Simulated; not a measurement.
# 1T-SbSeBr bilayer, AA: gap against applied field, fitted and tested on a withheld row

System: 1T-SbSeBr bilayer, AA, 2 Br, 2 Sb and 2 Se in the cell. Cell as run: a = 4.016, b = 4.016, c = 27.802 Å, angles 90.0, 90.0, 120.0°, 6 atoms. From the study “1T-SbSeBr bilayer (AA) in a perpendicular field”.

Method: plane-wave DFT, PBE-D3(BJ), built-in PAW; response to a field along the normal, atoms held. The program's warnings: xc potential rough in thin density. Semilocal functionals give gaps that are too small, and excitons are not included. The field series itself is without spin-orbit coupling.

The smaller of the gaps on the path and on the k-mesh, counted as 0 under 0.03 eV.

Results; the value marked ? is withheld:

```tsv
applied field (V/Å)	gap (eV)
-0.2	0.7311
-0.1	?
0	0.8671
0.1	0.9345
0.2	0.9981
0.35	1.0680
```

**Question.** What gap should the row at applied field = -0.1 V/Å hold? Fit a suitable law to the other rows.

**Law.** A field shifts band edges to first order where they sit on different layers and to second order through mixing, so the gap is fitted as a parabola in the field. In symbols, E_g = c0 + c1 F + c2 F², with gap in eV.

**Fit.** Least squares on 5 rows gives c0 = 0.87149, c1 = 0.657657 and c2 = -0.256928.

```tsv
applied field (V/Å)	computed	fit	computed − fit
-0.2	0.7311	0.72968	0.00142
0	0.8671	0.87149	-0.00439
0.1	0.9345	0.93469	-0.00019
0.2	0.9981	0.99274	0.00536
0.35	1.0680	1.07020	-0.00220
```

The linear term is 0.658 eV per V/Å and the quadratic one -0.257 eV per (V/Å)².

**Prediction.** At applied field = -0.1 V/Å the law predicts 0.80316 eV. The computed value is 0.7988 eV, 0.00436 below the prediction (0.5 % of it). The row lies between fitted rows, so this is an interpolation. The miss is 1.3 times the rms residual of the fit, 0.00331.

Measured cost of this study's runs, whether or not they are used above (PBE-D3(BJ), SbSeBr, 6 atoms, k-mesh 12×12×1, cutoff 420 eV), all on 4 threads of Intel Xeon 6975P-C (Granite Rapids), shared host:

| run | runs | wall time |
| --- | --- | --- |
| SCF, bands and DOS | 2 | 16 s each |
| SCF and bands | 4 | 9.3 to 9.9 s each |

[Logs are printed without paths, hosts, clocks, repeated set-up lines and the standing remarks that a program may print on its own settings, such as how far it seeks lower states.]

[Hosts, paths, dates, database ids (printed as entryN), source tags and the programs' standing remarks are cut or masked in the printed files.]

[Maps of the electrostatic potential energy from the program leave out the sawtooth potential of an applied field or a dipole correction, so their vacuum need not be flat; planar profiles and work functions include it.]
